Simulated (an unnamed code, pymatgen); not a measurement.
**LaBeAlFe2: calculated diffraction lines**

Space group I-4m2 (no. 119), a = 3.9916 Å, c = 9.7503 Å.

```csv
site,atom,x,y,z
2a,La,0,0,0
4e,Fe,0,0,0.3902
2c,Al,0,1/2,1/4
2d,Be,1/2,0,1/4
```

A made-up structure: cell and coordinates come from a PBEsol relaxation of a made-up starting structure.

Q: Which lines appear with neutrons of λ = 2.52 Å between 0° and 80°, and how strong are they (lines of intensity 1 or more; no thermal factor)?

| 2θ (°) | d (Å) | I | hkl |
| --- | --- | --- | --- |
| 39.887 | 3.6940 | 22.6 | 101 |
| 53.028 | 2.8225 | 29.8 | 110 |
| 59.992 | 2.5203 | 61.6 | 103 |
| 62.107 | 2.4426 | 97.9 | 112 |
| 78.296 | 1.9958 | 100.0 | 200 |

The strongest lines are 200 at 78.30°, 112 at 62.11° and 103 at 59.99°. Calculated with pymatgen: kinematic powder neutron diffraction, constant wavelength, bound coherent scattering lengths of natural elements, Lorentz factor 1/(sin² θ cos θ), nuclear scattering alone.

Intensity goes as |F|² × multiplicity × Lorentz factor, with F = Σ b exp(−B s²) × Σ exp 2πi(hx + ky + lz) over the elements, s = sin θ/λ (b in fm):

| hkl | s (Å⁻¹) | La: b·T × phase sum | Fe: b·T × phase sum | Al: b·T × phase sum | Be: b·T × phase sum | abs F | m | L | I |
| --- | --- | --- | --- | --- | --- | --- | --- | --- | --- |
| 200 | 0.251 | 8.24 × (2.00) | 9.45 × (4.00) | 3.45 × (2.00) | 7.79 × (2.00) | 76.8 | 4 | 3.2 | 100.0 |
| 112 | 0.205 | 8.24 × (2.00) | 9.45 × (0.76) | 3.45 × (2.00) | 7.79 × (2.00) | 46.1 | 8 | 4.4 | 97.9 |
| 101 | 0.135 | 8.24 × (2.00) | 9.45 × (-3.08) | 3.45 × (0.00+2.00i) | 7.79 × (0.00-2.00i) | 15.4 | 8 | 9.1 | 22.6 |

For 200, |F| is 100 % of what all atoms in phase would give; for 101 it is 20 %.

Measured cost of the runs behind these results (LaBeAlFe2), all on 4 threads of AMD EPYC 7B13 (Zen 3), shared host:

| program | run | level | atoms | k-mesh | cutoff | wall time |
| --- | --- | --- | --- | --- | --- | --- |
| pymatgen | neutron powder pattern | – | – | – | – | 1.4 s |
| unnamed code | cell relaxation | PBEsol, spin-polarised | 5 | 9×9×9 | 420 eV | 92 s |

[Logs are printed without paths, hosts, clocks, repeated set-up lines and the standing remarks that a program may print on its own settings, such as how far it seeks lower states.]

[A formula made up here can match a known compound.]
